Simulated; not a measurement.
# Simulated STM of 1T-MnI2, 2 layers, AB, part 4 of 4

Aim: Tersoff-Hamann images and vacuum spectra of 1T-MnI2, 2 layers, AB.

Plane-wave DFT, PBE-D3(BJ), built-in PAW (the session's first sound run).

So far. Step 3 (Band densities for the images): Over the biases and setpoints the corrugation runs from 0.070 to 0.98 Å. Step 4 (Another functional: hamiltonian.xc = "r2scan"): The gap is 1.97 eV, with the valence edge 5.79 eV and the conduction edge 3.82 eV under the upper vacuum level.

**5. Another functional: hamiltonian.xc = "rpbe"**

This step: plane-wave DFT, RPBE, built-in PAW; Tersoff-Hamann images, but for the change named below.

The geometry is kept and the functional is RPBE; other changes against the main runs: but for the change named below files and no dispersion term, which doesn't act on the electrons.

Contents of input.yaml:

```yaml
crystal:
  lattice:
    - [4.0746048676, 0.0, 0.0]
    - [-2.0373024338, 3.5287113258, 0.0]
    - [0.0, 0.0, 27.0847385641]
  atoms:
    - { symbol: I, position: [0.6666666667, 0.3333333333, 0.3138298706], spin: 0.11 }
    - { symbol: Mn, position: [0.0, 0.0, 0.3753182402], spin: 4.43 }
    - { symbol: I, position: [0.3333333333, 0.6666666667, 0.436621387], spin: 0.11 }
    - { symbol: I, position: [0.0, 0.0, 0.5633786134], spin: -0.11 }
    - { symbol: Mn, position: [0.3333333333, 0.6666666667, 0.6246817658], spin: -4.43 }
    - { symbol: I, position: [0.6666666667, 0.3333333333, 0.6861701294], spin: -0.11 }
magnetization:
  spin_polarized: true
kpoints:
  mp_grid: { grid: [18, 18, 1] }
hamiltonian:
  xc: rpbe
scf:
  occupations: { method: fermi_dirac, width: 0.05 }
  convergence: { dr2_threshold: 1.0e-09 }
  n_extra_bands: 13
efield:
  axis: 3
  dipole_correction: true
  ramp_position: 0.97
  ramp_width: 0.06
output:
  band_densities: [{ e_range: [-2.0, 0] }, { e_range: [0, 2.0] }]
  write_potential: true
  write_density: true
  volumetric_format: npy
```

Launch:

```bash
$ dft run input.yaml --threads 4 --pin off --max-ram 6144MiB --backend cpu --events-out ev --progress --plain --runs-dir out
```

Numbers of over 12 decimals in the logs are rounded to 6 here.

What it wrote:

```text
[...]
Crystal: 6 atoms, lattice volume = 389.427 Å³
Basis set: ecut = 420 eV, 7555 PW (Γ)
Bands: 62, of which v1, the nominal top of the filled ones, is band 49 counted from 1 (48 counted from 0)
Symmetry: 6 space group operations
k-points: 37 of 324 (time reversal used)
[...]
Starting moments: Σ|m| = 9.3 μB on 6 of 6 sites
[...]
SCF iter   2: F=—  HF=-37897.373232 eV  |F-HF|=—  |Δ(HF+E_count)|=   5.83e-1  Δρ=8.56e-3 (↑8.56e-3 ↓8.56e-3)  dr2=2.70e-1  dr2_m=1.79e-1  M=-0.000 μB ∫|m|=9.968 μB  β_m=0.46  ethr=1.01e-3  p=0.000 e·Å  D=1.74e-7 V/Å  ΔV_dip=-0.00 eV  dr2_dipole=7.34e-11  V_vac-E_F(+/−)=4.70/4.70 eV  ⟨swp⟩=3.9  Hψ=7746  notcnv=0  defer=14
density mixer auto → msr1: gapped (density of states about μ 0.23 of a free-electron gas's, 84 screened modes)
SCF iter   3: F=—  HF=-37898.002566 eV  |F-HF|=—  |Δ(HF+E_count)|=   6.29e-1  Δρ=3.01e-3 (↑3.01e-3 ↓3.01e-3)  dr2=5.47e-2  dr2_m=1.61e-2  M=-0.000 μB ∫|m|=9.968 μB  β_m=0.56  ethr=2.75e-4  p=-0.000 e·Å  D=-2.49e-6 V/Å  ΔV_dip=0.00 eV  dr2_dipole=2.01e-10  V_vac-E_F(+/−)=4.76/4.76 eV  ⟨swp⟩=3.1  Hψ=7593  notcnv=0  defer=348
[...]
SCF iter  12: F=-37898.110251 eV  HF=-37898.110251 eV  |F-HF|=3.64e-10  |Δ(HF+E_count)|=   3.81e-9  Δρ=2.67e-7 (↑2.19e-7 ↓2.67e-7)  dr2=8.60e-10  dr2_m=1.68e-11  M=0.000 μB ∫|m|=9.970 μB  ethr=1.02e-12  p=0.000 e·Å  D=1.12e-8 V/Å  ΔV_dip=-0.00 eV  dr2_dipole=3.63e-18  V_vac-E_F(+/−)=4.71/4.71 eV  ⟨swp⟩=12.2  Hψ=22035  notcnv=0
SCF 1 converged in 12 iterations: F = -37898.110251 eV  dr2 = 8.60e-10
[...]
SCF converged after 12 iterations
Magnetization: 0.0000 μB (49.0000 up, 49.0000 down)
Absolute magnetization: 9.9697 μB (∫|ρ↑−ρ↓|, with the PAW one-centre terms)
[...]
Per-site moments (μB) at R_I (Å): [(0.103003, 1.188951), (4.447102, 1.187756), (0.100318, 1.187756), (-0.100318, 1.187756), (-4.447102, 1.187756), (-0.103003, 1.188951)]
Free energy (F): -37898.110251 eV
[...]
Internal energy: -37898.110250 eV  (E = F + TS)
E sigma→0 (E₀):  -37898.110251 eV
Entropy (-TS):   -0.000002 eV (-0.000 meV/atom)
Fermi energy:    1.583928 eV
Dipole field:    D = 0.000000 V/Å  (p = 0.000000 e·Å, saw-weighted, corrected)
Work function:   Φ+ = 4.7083 eV   Φ− = 4.7083 eV
[...]
--- Band table (eV; the first three rows and the last of 74) ---
  k-point 0 ↑: bands = [... 45 lower, 0.1736, 0.1736, 1.0283, 1.0283, 2.4869, 2.4869, 2.6111, 3.4940, ... 9 higher]
  k-point 1 ↑: bands = [... 45 lower, 0.0216, 0.1327, 0.9130, 1.0109, 2.4922, 2.5197, 2.6454, 3.4248, ... 9 higher]
  k-point 2 ↑: bands = [... 45 lower, -0.0831, 0.0237, 0.6433, 0.9671, 2.4757, 2.6041, 2.7379, 3.2923, ... 9 higher]
  k-point 36 ↓: bands = [... 45 lower, -1.0766, -1.0707, 0.3422, 0.3436, 2.7253, 2.8907, 2.8942, 3.3265, ... 9 higher]
--- Band densities, each state counted as filled ---
  window                                       electrons  max residual (eV)  cut levels
  e_range: [-2, 0]                   2.663580 + 2.663580             3.7e-6           0
  e_range: [0, 2]                    4.916667 + 4.916667             2.4e-4           0
```

The job ended after 2.4 min (4 threads of Arm Neoverse N1, shared host; peak memory 2.2 GiB).

Numbers from this step:

```yaml
site_moments: 0.1030, 4.447, 0.1003, -0.1003, -4.447, -0.1030 μB
dipole_along_the_normal: 2.02e-8 e·Å
decay_constant_at_minus_2_v: 1.344 Å⁻¹
decay_constant_at_plus_2_v: 1.008 Å⁻¹
```

Tip height over the top atom over a1 and a2. Constant current at the density 4.061e-04 e/Å^3, sample bias -2 V.

Values in Å, 12 rows by 16 columns, each cell a mean:
```
2.06 2.11 2.18 2.27 2.34 2.40 2.44 2.46 2.46 2.43 2.38 2.31 2.24 2.16 2.09 2.05
2.18 2.18 2.19 2.22 2.25 2.27 2.29 2.30 2.28 2.26 2.23 2.21 2.19 2.19 2.19 2.19
2.33 2.28 2.23 2.17 2.13 2.11 2.10 2.11 2.14 2.19 2.24 2.29 2.33 2.36 2.37 2.36
2.44 2.36 2.27 2.16 2.05 1.99 2.01 2.09 2.21 2.31 2.39 2.46 2.50 2.52 2.51 2.49
2.51 2.41 2.29 2.15 2.04 2.02 2.12 2.26 2.39 2.49 2.57 2.62 2.64 2.64 2.62 2.58
2.54 2.43 2.29 2.16 2.10 2.16 2.30 2.43 2.54 2.63 2.68 2.72 2.73 2.72 2.68 2.62
2.53 2.40 2.27 2.18 2.20 2.32 2.46 2.57 2.66 2.73 2.77 2.78 2.78 2.75 2.70 2.63
2.47 2.34 2.23 2.21 2.30 2.44 2.56 2.66 2.73 2.78 2.80 2.81 2.79 2.75 2.68 2.59
2.38 2.25 2.20 2.26 2.39 2.52 2.62 2.70 2.76 2.79 2.80 2.79 2.75 2.70 2.62 2.51
2.25 2.16 2.19 2.30 2.43 2.55 2.64 2.71 2.75 2.77 2.76 2.73 2.68 2.61 2.51 2.39
2.10 2.09 2.19 2.32 2.44 2.54 2.62 2.67 2.69 2.70 2.68 2.63 2.56 2.47 2.35 2.22
2.02 2.07 2.19 2.31 2.41 2.50 2.56 2.59 2.60 2.59 2.55 2.49 2.41 2.30 2.18 2.07
```
Columns: a1 from 0 to 0.967; rows upwards: a2 from 0 to 0.967.

Tip height over the top atom over a1 and a2. Constant current at the density 2.870e-04 e/Å^3, sample bias -2 V, tip polarisation 0.4 along the up spin.

Ten even steps from '_' (1.95 Å) to '@' (2.81 Å), each cell a mean:
```
____....::----====++++++************++++++====--::::....____
......::::::----======++++++++++++++======----::::..........
::::::::::::--------==============--------::::::::::::::::::
--------::::::::::::::::::::::::::::::::::::----------------
====------::::::::............::::::::------================
++======--::::....________......::::--======++++++++++++++++
++++++==----::..__________....::--====++++******************
**++++====--::..________..::::--==++++****################**
****++====--::..______..::--==++++****######%%%%%%%%%%######
##**++++==--::........::--==++****####%%%%%%%%%%%%%%%%%%####
##**++====--::....::::--==++****##%%%%%%%%@@@@@@@@@@%%%%%%##
##**++==----::::::--====++**####%%%%@@@@@@@@@@@@@@@@%%%%%%##
****++==--::::::--====++**####%%%%@@@@@@@@@@@@@@@@@@%%%%%%##
**++====--::::----==++**####%%%%@@@@@@@@@@@@@@@@@@@@%%%%####
**++==--::::----==++**####%%%%@@@@@@@@@@@@@@@@@@@@@@%%%%##**
++==----::::--==++++**####%%%%@@@@@@@@@@@@@@@@@@@@%%%%##****
==--::::::::--==++****##%%%%@@@@@@@@@@@@@@@@@@@@%%%%##****++
--::::::::--====++**####%%%%%%@@@@@@@@@@@@@@%%%%%%##****++==
::::....::--==++++**####%%%%%%%%@@@@@@%%%%%%%%####****++==--
........::--==++++****####%%%%%%%%%%%%%%%%####****++====--::
____....::--====++****####################****++++==--::::..
____....::----==++++******##########******++++====--::....__
```
Columns: a1 from 0 to 0.967; rows upwards: a2 from 0 to 0.967.

Tip height over the top atom over a1 and a2. Constant current at the density 4.451e-04 e/Å^3, sample bias +2 V.

Ten even steps from '_' (2.12 Å) to '@' (2.74 Å), each cell a mean:
```
::--------========++++++++++++++++++++++++======----------::
--------------==============================----------------
------------------------------------------------------------
====----------::::::::::::::::::::::::--------==============
======------::::................::::::----========++++++++++
++++====--::::....__________....::::--====++++++++******++++
++++====--::::..____________..::----==++++******************
**++++==--::....__________..::--====++******##############**
**++++==--::....______....::--==++++**######%%%%%%%%%%######
****++==--::....__....::----==++****####%%%%%%%%%%%%%%%%####
****++==--::::......::--==++++**####%%%%%%@@@@@@@@%%%%%%####
**++++==--::::::::----==++****##%%%%%%@@@@@@@@@@@@@@%%%%####
**++++==--::::::----==++****##%%%%@@@@@@@@@@@@@@@@@@%%%%####
**++====----------==++****##%%%%@@@@@@@@@@@@@@@@@@@@%%%%####
++++==--------====++****##%%%%@@@@@@@@@@@@@@@@@@@@%%%%####**
++====------====++++**####%%%%@@@@@@@@@@@@@@@@@@@@%%%%##****
++==--------==++++**####%%%%%%@@@@@@@@@@@@@@@@%%%%%%####**++
==--------====++++**####%%%%%%@@@@@@@@@@@@@@%%%%####****++++
----------====++****####%%%%%%%%%%%%%%%%%%%%%%####****++++==
----------====++******######%%%%%%%%%%%%######****++++====--
--::------====++++******##################******++++====----
::::------====++++++**********************++++++====------::
```
Columns: a1 from 0 to 0.967; rows upwards: a2 from 0 to 0.967.

Tip height over the top atom over a1 and a2. Constant current at the density 6.190e-04 e/Å^3, sample bias +2 V, tip polarisation 0.4 along the up spin.

Ten even steps from '0' (2.12 Å) to '9' (2.74 Å), each cell a mean:
```
233334444555555555555444333332
333333344444444444444433333333
333333333333333333333333333333
443333322222222222233334444444
444333221111111122233444555555
554432211000001122344555566655
554432210000001233455666666666
655432110000012344566677777776
655432110001123455677788888777
665432110112334566778888888877
665432211123455677888999988877
655432222334566788899999998877
655432223345667889999999998877
654433333456678899999999998877
554333344566788999999999988776
544333445567788999999999988766
543333455677888999999998887765
433334455677888999999988776655
333334456677888888888887766554
333334456667778888887776655443
323334455666777777777666554433
223334455566666666666555443332
```
Columns: a1 from 0 to 0.967; rows upwards: a2 from 0 to 0.967.

The gap is 1.14 eV.

**6. A changed input**

This step: plane-wave DFT, PBE-D3(BJ), built-in PAW; Tersoff-Hamann images.

A run with a changed input: it repeats the earlier run that gave the images with kpoints.mp_grid.grid from [18, 18, 1] to [5, 5, 1]; its output block differs too.

Edit input.yaml of step 5 so:

```diff
@@ -15,5 +15,6 @@
 kpoints:
-  mp_grid: { grid: [18, 18, 1] }
+  mp_grid: { grid: [5, 5, 1] }
 hamiltonian:
-  xc: rpbe
+  xc: pbe
+  dispersion: d3bj
 scf:
```

What it wrote:

```text
[...]
Crystal: 6 atoms, lattice volume = 389.427 Å³
Basis set: ecut = 420 eV, 7555 PW (Γ)
Bands: 62, of which v1, the nominal top of the filled ones, is band 49 counted from 1 (48 counted from 0)
Symmetry: 6 space group operations
k-points: 5 of 25 (time reversal used)
[...]
Starting moments: Σ|m| = 9.3 μB on 6 of 6 sites
[...]
SCF iter  14: F=-37853.680267 eV  HF=-37853.680267 eV  |F-HF|=1.75e-10  |Δ(HF+E_count)|=  4.07e-10  Δρ=1.25e-7 (↑1.25e-7 ↓1.24e-7)  dr2=3.12e-10  dr2_m=6.51e-12  M=-0.000 μB ∫|m|=9.965 μB  ethr=1.00e-12  p=-0.000 e·Å  D=-1.05e-8 V/Å  ΔV_dip=0.00 eV  dr2_dipole=5.94e-14  V_vac-E_F(+/−)=4.81/4.81 eV  ⟨swp⟩=11.4  Hψ=2629  notcnv=0
SCF 1 converged in 14 iterations: F = -37853.680267 eV  dr2 = 3.12e-10
[...]
SCF converged after 14 iterations
Magnetization: -0.0000 μB (49.0000 up, 49.0000 down)
Absolute magnetization: 9.9646 μB (∫|ρ↑−ρ↓|, with the PAW one-centre terms)
[...]
Per-site moments (μB) at R_I (Å): [(0.108016, 1.188951), (4.427855, 1.187756), (0.105227, 1.187756), (-0.105227, 1.187756), (-4.427855, 1.187756), (-0.108016, 1.188951)]
Free energy (F): -37853.680267 eV
[...]
Internal energy: -37853.680256 eV  (E = F + TS)
E sigma→0 (E₀):  -37853.680262 eV
Entropy (-TS):   -0.000011 eV (-0.002 meV/atom)
Fermi energy:    1.463939 eV
Dipole field:    D = 0.000000 V/Å  (p = 0.000000 e·Å, saw-weighted, corrected)
Work function:   Φ+ = 4.8143 eV   Φ− = 4.8143 eV
[...]
--- Band table (eV; the first three rows and the last of 10) ---
  k-point 0 ↑: bands = [... 45 lower, 0.1015, 0.1015, 0.9688, 0.9688, 2.2963, 2.2963, 2.4145, 3.3539, ... 9 higher]
  k-point 1 ↑: bands = [... 45 lower, -0.3939, -0.3022, 0.2518, 0.8250, 2.2079, 2.5738, 2.6981, 3.0263, ... 9 higher]
  k-point 2 ↑: bands = [... 45 lower, -0.9934, -0.8923, 0.4861, 0.7393, 2.0059, 2.6976, 2.7785, 3.3269, ... 9 higher]
  k-point 4 ↓: bands = [... 45 lower, -1.1601, -1.0779, 0.2484, 0.4684, 2.3776, 2.7065, 2.7089, 3.1242, ... 9 higher]
--- Band densities, each state counted as filled ---
  window                                       electrons  max residual (eV)  cut levels
  e_range: [-2, 0]                   2.920000 + 2.920000             1.4e-6           0
  e_range: [0, 2]                    5.000000 + 5.000000             6.8e-5           0
```

Run time: 21 s. Hardware: 4 threads; peak memory 0.97 GiB.

| quantity | this run | earlier run | difference |
| --- | --- | --- | --- |
| decay constant at -2 V (Å⁻¹) | 1.355 | 1.354 | 0.0013 |
| corrugation at -2 V, setpoint from 2.5 Å (Å) | 0.8075 | 0.8085 | -9.9e-4 |
| corrugation at -2 V, setpoint from 2.5 Å, polarised tip (Å) | 0.8536 | 0.8361 | 0.018 |
| decay constant at +2 V (Å⁻¹) | 1.043 | 1.038 | 0.0049 |
| corrugation at +2 V, setpoint from 2.5 Å (Å) | 0.6142 | 0.6052 | 0.0090 |

What moves beyond 0.01 in its unit (for the dipole 0.5 % and 5e-5 e·Å, for corrugations under 0.1 Å a tenth of their size): corrugation at -2 V, setpoint from 2.5 Å, polarised tip (+0.0175 Å).

The change shows in the results, which are not taken further.

**7. Varying the input**

An input spoilt on purpose, to show how the run answers: it repeats the earlier run that gave the images with efield.ramp_width from 0.06 to 0.9, and scf.max_iter set to 100; its output block differs too.

Edit input.yaml of step 6 so:

```diff
@@ -15,3 +15,3 @@
 kpoints:
-  mp_grid: { grid: [5, 5, 1] }
+  mp_grid: { grid: [18, 18, 1] }
 hamiltonian:
@@ -23,2 +23,3 @@
   n_extra_bands: 13
+  max_iter: 100
 efield:
@@ -27,3 +28,3 @@
   ramp_position: 0.97
-  ramp_width: 0.06
+  ramp_width: 0.9
 output:
```

What it wrote:

```text
scf.n_extra_bands = 13 over 49 filled bands (N_el = 98.0): the run solves 62 bands
Engine: dft, aarch64-unknown-linux-gnu
Pseudopotentials: kind: paw
Pseudopotential: I, paw, valence charge 17, recommended cutoff 420 eV (normal), I.paw
Pseudopotential: Mn, paw, valence charge 15, recommended cutoff 420 eV (normal), Mn.paw
Functional definition: PBE
  parameter kappa = 0.804
  parameter beta = 0.066725
  exchange = pbe_x(kappa = kappa, mu = beta*pi^2/3)
  correlation = pbe_c(beta = beta)
Crystal: 6 atoms, lattice volume = 389.427 Å³
Basis set: ecut = 420 eV, 7555 PW (Γ)
Bands: 62, of which v1, the nominal top of the filled ones, is band 49 counted from 1 (48 counted from 0)
Symmetry: 6 space group operations
k-points: 37 of 324 (time reversal used)
Non-local potential: I, projectors of the file, l = 0: 2, l = 1: 2, l = 2: 2, l = 3: 2
Non-local potential: Mn, projectors of the file, l = 0: 3, l = 1: 2, l = 2: 3, l = 3: 1
PAW form: soft (Blöchl's): semilocal exchange-correlation on the pseudo side does not see the compensation charge
PAW one-centre angular grid: I, 590 points (default); XC on 64 Gauss nodes
PAW one-centre angular grid: Mn, 590 points (default); XC on 64 Gauss nodes
Initial density: superposition of atomic densities (neutral atoms: chi_scale 0, normalization atom)
Starting moments: Σ|m| = 9.3 μB on 6 of 6 sites
Initial wavefunctions: pseudopotential atomic-orbital guess
Functional: x = pbe(κ = 0.804, μ = 0.219515), c = pbe(β = 0.066725)
Error: efield: ion 0 (I) at fractional coordinate 0.3138 along the field axis lies inside the sawtooth ramp with 2 of the planes that the density is read on at each end, [0.9596, 0.8804] — the ramp must sit in vacuum (an ion there feels the fictitious reversed slope); set or move the ramp (efield.ramp_position / ramp_width) or move the geometry
```

It took 0.48 s on 4 threads; peak memory 0.88 GiB.

The input was rejected at the start.

The program's message: “Error: efield: ion 0 (I) at fractional coordinate 0.3138 along the field axis lies inside the sawtooth ramp with 2 of the planes that the density is read on at each end, [0.9596, 0.8804] — the ramp mu …”

The fault put into the input: a ramp so wide that it reaches the atoms.

**8. What came out**

- filled states, sample bias -0.8 V, setpoint the mean density at 2.5 Å: corrugation 0.77 Å, highest 0.9 Å off the nearest upper atom (I)
- filled states, sample bias -0.8 V, setpoint the mean density at 4 Å: corrugation 0.20 Å, highest 0.8 Å off the nearest upper atom (I)
- filled states, sample bias -2 V, setpoint the mean density at 2.5 Å: corrugation 0.81 Å, highest over I
- filled states, sample bias -2 V, setpoint the mean density at 4 Å: corrugation 0.33 Å, highest over I
- filled states, sample bias -3 V, setpoint the mean density at 2.5 Å: corrugation 0.98 Å, highest over I
- filled states, sample bias -3 V, setpoint the mean density at 4 Å: corrugation 0.36 Å, highest over I
- empty states, sample bias +0.8 V, setpoint the mean density at 4 Å: corrugation 0.53 Å, highest over I
- empty states, sample bias +2 V, setpoint the mean density at 2.5 Å: corrugation 0.61 Å, highest over I
- empty states, sample bias +2 V, setpoint the mean density at 4 Å: corrugation 0.17 Å, highest over I
- empty states, sample bias +3 V, setpoint the mean density at 2.5 Å: corrugation 0.35 Å, highest over I
- empty states, sample bias +3 V, setpoint the mean density at 4 Å: corrugation 0.070 Å, highest 2.4 Å off the nearest upper atom (I)

What this shows: The bright spots lie over a point to the side of I or, by bias and height, over I in the filled states and over I or, by bias and height, over a site between the upper atoms in the empty states, with corrugations from 0.070 to 0.98 Å. Between 3 and 5 Å the density falls as exp(−2κz) with κ from 0.90 to 1.41 Å⁻¹, so the current drops by a factor of 6.0 to 17 per ångström. A spin-polarised tip changes the corrugation; over all biases run the largest change is from 0.35 to 0.46 Å. Biases count from the Fermi level of the run, which lies in the gap, so windows that don't reach a band edge give no image. The Tersoff-Hamann model takes an s-wave tip and leaves out forces between tip and sample. Images nearer than 3 Å are at the edge of what it can describe. The magnetic order is the one reached from the typed start; other orders were not compared. Spin-orbit coupling is left out, which matters for the bands of elements this heavy.

[Logs are printed without paths, hosts, clocks, repeated set-up lines and the standing remarks that a program may print on its own settings, such as how far it seeks lower states.]

[Hosts, paths, dates, database ids (printed as entryN), source tags and the programs' standing remarks are cut or masked in the printed files.]
